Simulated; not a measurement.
# KCl (001) on ZrN(001): work function and capacitance, part 2 of 3

Aim: how a film of KCl (001) changes the work function of ZrN(001), and how thick it looks to a field.

Plane-wave DFT, LDA, built-in PAW.

So far, work function, upper face (eV): step 2 (the bare metal) 2.69; step 3 (18 atoms, units 1) 1.85.

## 6. Film on the metal, relaxed, 20 atoms, units 2

System of this step: 2 units of KCl (001) on ZrN(001). The cell holds 20 atoms: 8 Zr, 8 N, 2 K and 2 Cl. Its edges and angles: a = 4.448 Å, b = 4.448 Å, c = 31.086 Å, α = 90.0°, β = 90.0°, γ = 90.0°. Regions: metal, 16 atoms (8 Zr and 8 N); film, 4 atoms (2 K and 2 Cl). Vacuum lies along c.

The next thickness, treated alike, to see whether the work function has settled and what the added layers screen.

Contents of input.yaml:

```yaml
crystal:
  lattice:
    - [4.44770165, 0.0, 0.0]
    - [0.0, 4.44770165, 0.0]
    - [0.0, 0.0, 31.0864997486]
  atoms:
    - { symbol: Zr, position: [0.0, 0.5, 0.2895147435] }
    - { symbol: Zr, position: [0.5, 0.0, 0.2895147435] }
    - { symbol: "N", position: [0.0, 0.0, 0.2895147435] }
    - { symbol: "N", position: [0.5, 0.5, 0.2895147435] }
    - { symbol: Zr, position: [0.0, 0.0, 0.3649279701] }
    - { symbol: Zr, position: [0.5, 0.5, 0.3649279701] }
    - { symbol: "N", position: [0.0, 0.5, 0.3649279701] }
    - { symbol: "N", position: [0.5, 0.0, 0.3649279701] }
    - { symbol: Zr, position: [0.0, 0.5, 0.4403411967] }
    - { symbol: Zr, position: [0.5, 0.0, 0.4403411967] }
    - { symbol: "N", position: [0.0, 0.0, 0.4403411967] }
    - { symbol: "N", position: [0.5, 0.5, 0.4403411967] }
    - { symbol: Zr, position: [0.0, 0.0, 0.5157544232] }
    - { symbol: Zr, position: [0.5, 0.5, 0.5157544232] }
    - { symbol: "N", position: [0.0, 0.5, 0.5157544232] }
    - { symbol: "N", position: [0.5, 0.0, 0.5157544232] }
    - { symbol: K, position: [0.5, 0.5, 0.6093159378] }
    - { symbol: Cl, position: [0.0, 0.0, 0.6093159378] }
    - { symbol: K, position: [0.0, 0.0, 0.7104852565] }
    - { symbol: Cl, position: [0.5, 0.5, 0.7104852565] }
kpoints:
  mp_grid: { grid: [8, 8, 1] }
hamiltonian:
  xc: lda
scf:
  occupations: { method: fermi_dirac, width: 0.1 }
  convergence: { dr2_threshold: 1.0e-09 }
efield:
  axis: 3
  dipole_correction: true
  ramp_position: 0.97
  ramp_width: 0.06
relax:
  f_tol: 0.01
  max_steps: 90
  constraints: [{ sites: [0, 1, 2, 3, 4, 5, 6, 7] }]
output:
  dos: { projected: true, e_range: [-8, 6] }
  bader: true
  write_potential: true
  write_density: true
  volumetric_format: npy
  elf: true
```

The run is started by

```console
dft run input.yaml --threads 4 --pin off --max-ram 12288MiB --backend cpu --events-out ev --progress --plain --runs-dir out
```

The job ended after 3.6 min (4 threads of Arm Neoverse V2, shared host; peak memory 2.1 GiB; 14 min of CPU time).

Relaxation path:

```
step  energy less that of the first step (eV)  largest force component (eV/Å)
   1                                   0.0000                          3.2767
   2                                  -0.4168                          0.3377
   3                                  -0.5051                          0.1014
   4                                  -0.5106                          0.0568
   5                                  -0.5109                          0.0207
   6                                  -0.5109                          0.0031
```

The run keeps the 8 symmetry operations that it works with, so distortions that break them were not tested.

The atoms that moved most (Å):

| atom | dx | dy | dz | length |
| --- | --- | --- | --- | --- |
| Zr14 | 0.000 | 0.000 | -0.282 | 0.282 |
| K19 | 0.000 | 0.000 | -0.268 | 0.268 |
| Cl20 | 0.000 | 0.000 | -0.205 | 0.205 |
| Cl18 | 0.000 | 0.000 | -0.162 | 0.162 |
| Zr13 | 0.000 | 0.000 | -0.144 | 0.144 |
| N15 | 0.000 | 0.000 | -0.084 | 0.084 |
| N16 | 0.000 | 0.000 | -0.084 | 0.084 |
| N12 | 0.000 | 0.000 | -0.083 | 0.083 |

Final coordinates:

```xyz
20
Lattice="4.4477 0.0000 0.0000 0.0000 4.4477 0.0000 0.0000 0.0000 31.0865" Properties=species:S:1:pos:R:3
Zr    0.0000    2.2239    9.0000
Zr    2.2239    0.0000    9.0000
N     0.0000    0.0000    9.0000
N     2.2239    2.2239    9.0000
Zr    0.0000    0.0000   11.3443
Zr    2.2239    2.2239   11.3443
N     0.0000    2.2239   11.3443
N     2.2239    0.0000   11.3443
Zr    0.0000    2.2239   13.6277
Zr    2.2239    0.0000   13.6277
N     0.0000    0.0000   13.6494
N     2.2239    2.2239   13.6061
Zr    0.0000    0.0000   15.8893
Zr    2.2239    2.2239   15.7512
N     0.0000    2.2239   15.9489
N     2.2239    0.0000   15.9489
K     2.2239    2.2239   18.9328
Cl    0.0000    0.0000   18.7795
K     0.0000    0.0000   21.8188
Cl    2.2239    2.2239   21.8811
```

Numbers from this step:

| Quantity | Value |
| --- | --- |
| energy at zero smearing | -40726.1737 eV |
| work function, upper face | 1.695 eV |
| work function, lower face | 3.059 eV |
| dipole along the normal | 0.1491 e·Å |
| step between the vacuum levels | -1.364 eV |

The density of states has structure finer than the step of the table below, so its rows give means over 0.25 eV, whole bins alone (the curve runs from -8 to 2 eV). Peaks (eV: height): -6.110: 16.3, -5.230: 39.8, -4.420: 23.5, 1.720: 17.8.

The density of states by energy, zero at the Fermi level; means over each step:

```
energy (eV)  density of states (states/eV a cell)
      -7.75                                0.0967
      -7.50                                  1.64
      -7.25                                  2.61
      -7.00                                  3.32
      -6.75                                  5.63
      -6.50                                  8.86
      -6.25                                  9.15
      -6.00                                  12.4
      -5.75                                  20.7
      -5.50                                  24.7
      -5.25                                  35.7
      -5.00                                  20.7
      -4.75                                  19.0
      -4.50                                  20.5
      -4.25                                  16.3
      -4.00                                  14.4
      -3.75                                  10.9
      -3.50                                  6.99
      -3.25                                  3.70
      -3.00                                  1.71
      -2.75                                 0.559
      -2.50                                 0.600
      -2.25                                  2.09
      -2.00                                  2.18
      -1.75                                  2.10
      -1.50                                  1.98
      -1.25                                  2.75
      -1.00                                  3.38
      -0.75                                  3.21
      -0.50                                  4.61
      -0.25                                  5.30
       0.00                                  7.33
       0.25                                  8.36
       0.50                                  8.09
       0.75                                  8.01
       1.00                                  7.58
       1.25                                  9.81
       1.50                                  11.2
       1.75                                  15.6
```

Projected DOS per atom over height of the atomic layer and energy from the Fermi level. Layers: Zr2N2 Zr2N2 Zr2N2 Zr2N2 KCl KCl from below.

Ten even steps from '0' (0.00 states/eV) to '9' (3.38 states/eV), each cell a mean:
```
211201
111100
100100
111100
111100
000000
000000
000000
000000
000000
000000
000100
210200
311400
432300
233229
133287
122151
011100
011000
000000
000000
```
Columns: height of the atomic layer (Å) from 9 to 21.9 (not evenly spaced); rows upwards: energy from the Fermi level (eV) from -7.95 to 1.95.

Valence density in the ca plane at fractional y = 0.000, with atoms of Zr and N and Cl and K within 0.2 Å of it. It is the smooth field of the valence electrons, not physical close to the nuclei.

Values in e/Å³, 7 rows by 16 columns, each cell a mean:
```
3.1 1.3 1.5 1.5 1.5 3.0 0.3 1.0 1.3 0.2 1.3 2.5 0.1 0.0 0.0 0.0
0.7 0.3 0.5 0.5 0.4 0.7 0.1 0.3 0.4 0.1 0.2 0.4 0.0 0.0 0.0 0.0
1.6 0.7 2.0 1.8 0.7 1.6 0.2 0.0 0.1 0.0 0.0 0.0 0.0 0.0 0.0 0.0
2.9 1.1 2.8 2.7 1.1 2.8 0.2 0.0 0.0 0.0 0.0 0.0 0.0 0.0 0.0 0.0
1.0 0.5 1.3 1.2 0.5 1.0 0.1 0.1 0.1 0.0 0.0 0.0 0.0 0.0 0.0 0.0
1.2 0.5 0.6 0.6 0.6 1.2 0.1 0.5 0.7 0.1 0.4 0.8 0.1 0.0 0.0 0.0
3.5 1.6 1.9 1.9 1.9 3.3 0.4 1.1 1.2 0.2 1.7 3.1 0.2 0.0 0.0 0.0
```
Columns run along c (16.0 Å, from fractional 0.35 to 0.86 of the cell), rows up along a (4.4 Å). Atoms in or near the plane, at fractional coordinates: Zr at (0.36, 0.00), N at (0.36, 0.50), Zr at (0.44, 0.50), N at (0.44, 0.00), Zr at (0.51, 0.00), N at (0.51, 0.50), Cl at (0.60, 0.00), K at (0.70, 0.00).

ELF in the ca plane at fractional y = 0.000, with atoms of Zr and N and Cl and K within 0.2 Å of it. It is the smooth field of the valence electrons, not physical close to the nuclei.

Values, 7 rows by 16 columns, each cell a mean:
```
0.65 0.45 0.65 0.65 0.47 0.66 0.27 0.80 0.77 0.39 0.69 0.82 0.37 0.00 0.00 0.00
0.34 0.21 0.31 0.31 0.21 0.36 0.12 0.60 0.78 0.26 0.30 0.50 0.08 0.00 0.00 0.00
0.70 0.48 0.56 0.54 0.49 0.72 0.36 0.13 0.26 0.06 0.01 0.02 0.01 0.00 0.00 0.00
0.46 0.52 0.54 0.54 0.52 0.47 0.46 0.02 0.03 0.01 0.01 0.01 0.01 0.00 0.00 0.00
0.63 0.40 0.44 0.42 0.41 0.66 0.28 0.25 0.45 0.11 0.04 0.08 0.01 0.00 0.00 0.00
0.44 0.24 0.45 0.45 0.26 0.44 0.13 0.71 0.83 0.32 0.46 0.70 0.16 0.00 0.00 0.00
0.54 0.49 0.60 0.60 0.50 0.56 0.32 0.78 0.67 0.41 0.72 0.78 0.43 0.00 0.00 0.00
```
Columns run along c (16.0 Å, from fractional 0.35 to 0.86 of the cell), rows up along a (4.4 Å). Atoms in or near the plane, at fractional coordinates: Zr at (0.36, 0.00), N at (0.36, 0.50), Zr at (0.44, 0.50), N at (0.44, 0.00), Zr at (0.51, 0.00), N at (0.51, 0.50), Cl at (0.60, 0.00), K at (0.70, 0.00).

Electrostatic potential energy in the ca plane at fractional y = 0.000, with atoms of Zr and N and Cl and K within 0.2 Å of it. With pseudopotentials it is smooth inside the atoms' cores, unlike the true potential.

Ten even steps from '0' (-66 eV) to '9' (8 eV), each cell a mean:
```
10037972158840005899622379997423589999999999
53368997789874347899865689998655799999999999
87789998889988789999999999999888999999999999
98899876578999899999999999999999999999999999
74489841137996459999999999999999999999999999
40168720015883028999999999999999999999999999
52269730016884138999999999999999999999999999
87789863357998789999999999999999999999999999
98899987789998889999999999999999999999999999
75678998899986568999987899999877899999999999
31147985479852026899743489998534689999999999
10027861038730004898521269997322489999999999
```
Columns run along c (16.0 Å, from fractional 0.35 to 0.86 of the cell; values clipped at the 3rd and 97th percentile), rows up along a (4.4 Å). Atoms in or near the plane, at fractional coordinates: Zr at (0.36, 0.00), N at (0.36, 0.50), Zr at (0.44, 0.50), N at (0.44, 0.00), Zr at (0.51, 0.00), N at (0.51, 0.50), Cl at (0.60, 0.00), K at (0.70, 0.00).

The relaxation took 6 steps and lowered the energy by 0.51 eV; the largest force on the free atoms ends at 0.0031 eV/Å.

The work function is now 1.69 eV, -0.99 eV from the bare metal.

## 7. Single point, 20 atoms, units 2, field 0.1 V/Å

Contents of input.yaml:

```yaml
crystal:
  lattice:
    - [4.44770165, 0.0, 0.0]
    - [0.0, 4.44770165, 0.0]
    - [0.0, 0.0, 31.0864997486]
  atoms:
    - { symbol: Zr, position: [0.0, 0.5, 0.2895147435] }
    - { symbol: Zr, position: [0.5, 0.0, 0.2895147435] }
    - { symbol: "N", position: [0.0, 0.0, 0.2895147435] }
    - { symbol: "N", position: [0.5, 0.5, 0.2895147435] }
    - { symbol: Zr, position: [0.0, 0.0, 0.3649279701] }
    - { symbol: Zr, position: [0.5, 0.5, 0.3649279701] }
    - { symbol: "N", position: [0.0, 0.5, 0.3649279701] }
    - { symbol: "N", position: [0.5, 0.0, 0.3649279701] }
    - { symbol: Zr, position: [0.0, 0.5, 0.4383792355] }
    - { symbol: Zr, position: [0.5, 0.0, 0.4383792355] }
    - { symbol: "N", position: [0.0, 0.0, 0.4390783456] }
    - { symbol: "N", position: [0.5, 0.5, 0.4376841182] }
    - { symbol: Zr, position: [0.0, 0.0, 0.5111316759] }
    - { symbol: Zr, position: [0.5, 0.5, 0.5066885088] }
    - { symbol: "N", position: [0.0, 0.5, 0.513047975] }
    - { symbol: "N", position: [0.5, 0.0, 0.513047975] }
    - { symbol: K, position: [0.5, 0.5, 0.6090354046] }
    - { symbol: Cl, position: [0.0, 0.0, 0.6041060401] }
    - { symbol: K, position: [0.0, 0.0, 0.7018749991] }
    - { symbol: Cl, position: [0.5, 0.5, 0.7038775928] }
kpoints:
  mp_grid: { grid: [8, 8, 1] }
hamiltonian:
  xc: lda
scf:
  occupations: { method: fermi_dirac, width: 0.1 }
  convergence: { dr2_threshold: 1.0e-10 }
efield:
  axis: 3
  dipole_correction: true
  ramp_position: 0.97
  ramp_width: 0.06
  amplitude: 0.1
output:
  write_potential: true
  write_density: true
  volumetric_format: npy
```

Wall time 96 s (4 threads); peak memory 2.1 GiB; 6.3 min of CPU time.

The dipole is 0.338 e·Å.

## 8. Atoms held, 20 atoms, units 2, field -0.1 V/Å

Changes to input.yaml since step 7:

```diff
@@ -38,3 +38,3 @@
   ramp_width: 0.06
-  amplitude: 0.1
+  amplitude: -0.1
 output:
```

Wall time 1.8 min (4 threads); peak memory 2.1 GiB; 7.1 min of CPU time.

The dipole is -0.0496 e·Å.

## 9. Film on the metal, relaxed, 22 atoms, units 3

System of this step: 3 units of KCl (001) on ZrN(001). The cell holds 22 atoms: 8 Zr, 8 N, 3 K and 3 Cl. Its edges and angles: a = 4.448 Å, b = 4.448 Å, c = 34.231 Å, α = 90.0°, β = 90.0°, γ = 90.0°. Regions: metal, 16 atoms (8 Zr and 8 N); film, 6 atoms (3 K and 3 Cl). Vacuum lies along c.

Contents of input.yaml:

```yaml
crystal:
  lattice:
    - [4.44770165, 0.0, 0.0]
    - [0.0, 4.44770165, 0.0]
    - [0.0, 0.0, 34.2314997486]
  atoms:
    - { symbol: Zr, position: [0.0, 0.5, 0.2629157374] }
    - { symbol: Zr, position: [0.5, 0.0, 0.2629157374] }
    - { symbol: "N", position: [0.0, 0.0, 0.2629157374] }
    - { symbol: "N", position: [0.5, 0.5, 0.2629157374] }
    - { symbol: Zr, position: [0.0, 0.0, 0.3314004158] }
    - { symbol: Zr, position: [0.5, 0.5, 0.3314004158] }
    - { symbol: "N", position: [0.0, 0.5, 0.3314004158] }
    - { symbol: "N", position: [0.5, 0.0, 0.3314004158] }
    - { symbol: Zr, position: [0.0, 0.5, 0.3998850941] }
    - { symbol: Zr, position: [0.5, 0.0, 0.3998850941] }
    - { symbol: "N", position: [0.0, 0.0, 0.3998850941] }
    - { symbol: "N", position: [0.5, 0.5, 0.3998850941] }
    - { symbol: Zr, position: [0.0, 0.0, 0.4683697725] }
    - { symbol: Zr, position: [0.5, 0.5, 0.4683697725] }
    - { symbol: "N", position: [0.0, 0.5, 0.4683697725] }
    - { symbol: "N", position: [0.5, 0.0, 0.4683697725] }
    - { symbol: K, position: [0.5, 0.5, 0.553335375] }
    - { symbol: Cl, position: [0.0, 0.0, 0.553335375] }
    - { symbol: K, position: [0.0, 0.0, 0.6452098188] }
    - { symbol: Cl, position: [0.5, 0.5, 0.6452098188] }
    - { symbol: K, position: [0.5, 0.5, 0.7370842626] }
    - { symbol: Cl, position: [0.0, 0.0, 0.7370842626] }
kpoints:
  mp_grid: { grid: [8, 8, 1] }
hamiltonian:
  xc: lda
scf:
  occupations: { method: fermi_dirac, width: 0.1 }
  convergence: { dr2_threshold: 1.0e-09 }
efield:
  axis: 3
  dipole_correction: true
  ramp_position: 0.97
  ramp_width: 0.06
relax:
  f_tol: 0.01
  max_steps: 90
  constraints: [{ sites: [0, 1, 2, 3, 4, 5, 6, 7] }]
output:
  write_potential: true
  write_density: true
  volumetric_format: npy
```

Run time: 4.3 min. Hardware: 4 threads; peak memory 2.1 GiB.

The steps of the relaxation:

```csv
step,energy less that of the first step (eV),largest force component (eV/Å)
1,0.0000,3.2862
2,-0.4185,0.3352
3,-0.5159,0.1033
4,-0.5268,0.0536
5,-0.5277,0.0258
6,-0.5278,0.0034
```

Forces are held to the 8 operations that the run works with; a distortion that breaks them can't arise in this run.

The atoms that moved most (Å):

```
atom     dx     dy      dz  length
Cl22  0.000  0.000  -0.365   0.365
 K21  0.000  0.000  -0.357   0.357
Zr14  0.000  0.000  -0.282   0.282
 K19  0.000  0.000  -0.223   0.223
Cl20  0.000  0.000  -0.202   0.202
Cl18  0.000  0.000  -0.160   0.160
Zr13  0.000  0.000  -0.143   0.143
 N15  0.000  0.000  -0.084   0.084
```

The relaxed structure:

```xyz
22
Lattice="4.4477 0.0000 0.0000 0.0000 4.4477 0.0000 0.0000 0.0000 34.2315" Properties=species:S:1:pos:R:3
Zr    0.0000    2.2239    9.0000
Zr    2.2239    0.0000    9.0000
N     0.0000    0.0000    9.0000
N     2.2239    2.2239    9.0000
Zr    0.0000    0.0000   11.3443
Zr    2.2239    2.2239   11.3443
N     0.0000    2.2239   11.3443
N     2.2239    0.0000   11.3443
Zr    0.0000    2.2239   13.6278
Zr    2.2239    0.0000   13.6278
N     0.0000    0.0000   13.6500
N     2.2239    2.2239   13.6061
Zr    0.0000    0.0000   15.8903
Zr    2.2239    2.2239   15.7509
N     0.0000    2.2239   15.9490
N     2.2239    0.0000   15.9490
K     2.2239    2.2239   18.9297
Cl    0.0000    0.0000   18.7810
K     0.0000    0.0000   21.8637
Cl    2.2239    2.2239   21.8840
K     2.2239    2.2239   24.8745
Cl    0.0000    0.0000   24.8669
```

The relaxation took 6 steps and lowered the energy by 0.53 eV; the largest force on the free atoms ends at 0.0034 eV/Å.

The work function is now 1.63 eV, -1.05 eV from the bare metal.

## 10. Single point, 22 atoms, units 3, field 0.1 V/Å

Contents of input.yaml:

```yaml
crystal:
  lattice:
    - [4.44770165, 0.0, 0.0]
    - [0.0, 4.44770165, 0.0]
    - [0.0, 0.0, 34.2314997486]
  atoms:
    - { symbol: Zr, position: [0.0, 0.5, 0.2629157374] }
    - { symbol: Zr, position: [0.5, 0.0, 0.2629157374] }
    - { symbol: "N", position: [0.0, 0.0, 0.2629157374] }
    - { symbol: "N", position: [0.5, 0.5, 0.2629157374] }
    - { symbol: Zr, position: [0.0, 0.0, 0.3314004158] }
    - { symbol: Zr, position: [0.5, 0.5, 0.3314004158] }
    - { symbol: "N", position: [0.0, 0.5, 0.3314004158] }
    - { symbol: "N", position: [0.5, 0.0, 0.3314004158] }
    - { symbol: Zr, position: [0.0, 0.5, 0.3981057773] }
    - { symbol: Zr, position: [0.5, 0.0, 0.3981057773] }
    - { symbol: "N", position: [0.0, 0.0, 0.3987541108] }
    - { symbol: "N", position: [0.5, 0.5, 0.3974736123] }
    - { symbol: Zr, position: [0.0, 0.0, 0.4642002139] }
    - { symbol: Zr, position: [0.5, 0.5, 0.4601300646] }
    - { symbol: "N", position: [0.0, 0.5, 0.4659159139] }
    - { symbol: "N", position: [0.5, 0.0, 0.4659159139] }
    - { symbol: K, position: [0.5, 0.5, 0.5529910931] }
    - { symbol: Cl, position: [0.0, 0.0, 0.5486476079] }
    - { symbol: K, position: [0.0, 0.0, 0.6387010719] }
    - { symbol: Cl, position: [0.5, 0.5, 0.6392947646] }
    - { symbol: K, position: [0.5, 0.5, 0.7266539449] }
    - { symbol: Cl, position: [0.0, 0.0, 0.7264344517] }
kpoints:
  mp_grid: { grid: [8, 8, 1] }
hamiltonian:
  xc: lda
scf:
  occupations: { method: fermi_dirac, width: 0.1 }
  convergence: { dr2_threshold: 1.0e-10 }
efield:
  axis: 3
  dipole_correction: true
  ramp_position: 0.97
  ramp_width: 0.06
  amplitude: 0.1
output:
  write_potential: true
  write_density: true
  volumetric_format: npy
```

Wall time 2.2 min (4 threads); peak memory 2.4 GiB.

The dipole is 0.374 e·Å.

## 11. Atoms held, 22 atoms, units 3, field -0.1 V/Å

Changes to input.yaml since step 10:

```diff
@@ -40,3 +40,3 @@
   ramp_width: 0.06
-  amplitude: 0.1
+  amplitude: -0.1
 output:
```

The job ended after 2.9 min (4 threads; peak memory 2.4 GiB; 11 min of CPU time).

The dipole is -0.0743 e·Å.

(Continued in part 3 of 3.)

[Logs are printed without paths, hosts, clocks, repeated set-up lines and the standing remarks that a program may print on its own settings, such as how far it seeks lower states.]

[Hosts, paths, dates, database ids (printed as entryN), source tags and the programs' standing remarks are cut or masked in the printed files.]

[Maps of the electrostatic potential energy from the program leave out the sawtooth potential of an applied field or a dipole correction, so their vacuum need not be flat; planar profiles and work functions include it.]
